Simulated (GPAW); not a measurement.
# Polarising Hf2CCl2 MXene monolayer with a field along the normal

The dipole of the cell at several fields, atoms fixed. What does the strongest field give, and what length does the slope stand for?

**Method.** GPAW 26.7.0, plane waves (500 eV), PAW setups, PBE, 12×12 mesh, a dipole layer in the vacuum; geometry relaxed without an applied field with GPAW. The cell's area is 10.06 Å², and e/ε0 = 180.95 V Å.

What came out, but for one run:

```
field (V/Å)  dipole (e Å)
       −0.2       −0.0793
       −0.1       −0.0396
      −0.05       −0.0198
       0.05        0.0198
        0.1        0.0396
        0.2        0.0793
        0.3             ?
```

To predict: What is the dipole at 0.3 V/Å?

**Working.** A line through the 6 points has the slope α = 0.396 e Å per V/Å and the intercept p₀ = −0.0000 e Å (r.m.s. residual 2.8e−05). At 0.3 V/Å it gives p = −0.0000 + 0.396 × 0.3 = 0.1189 e Å; the run gives 0.1190 e Å, so the response stays linear to 0.0 % of the induced part. Dividing by ε0 and the area: α/(ε0 A) = 0.396 × 180.95 / 10.06 = 7.13 Å, against 5.92 Å between the outer nuclei.

Caveats: This is the electronic response alone; ions that move would add to it in polar layers. No run was spin-polarised, so magnetic states weren't tested. Spin-orbit coupling is left out, which matters for the heavier atoms here.

Measured cost of this study's runs, whether or not they are used above (GPAW, PBE, Hf2CCl2, 5 atoms, k-mesh 12×12), all on 1 thread of AMD EPYC 9R14 (Zen 4), shared host:

| run | cutoff | runs | wall time |
| --- | --- | --- | --- |
| relaxation | 600 eV | 1 | 6.5 min |
| whole script | 500 eV | 8 | 42 s to 2.6 min each |

[Logs are printed without paths, hosts, clocks, repeated set-up lines and the standing remarks that a program may print on its own settings, such as how far it seeks lower states.]
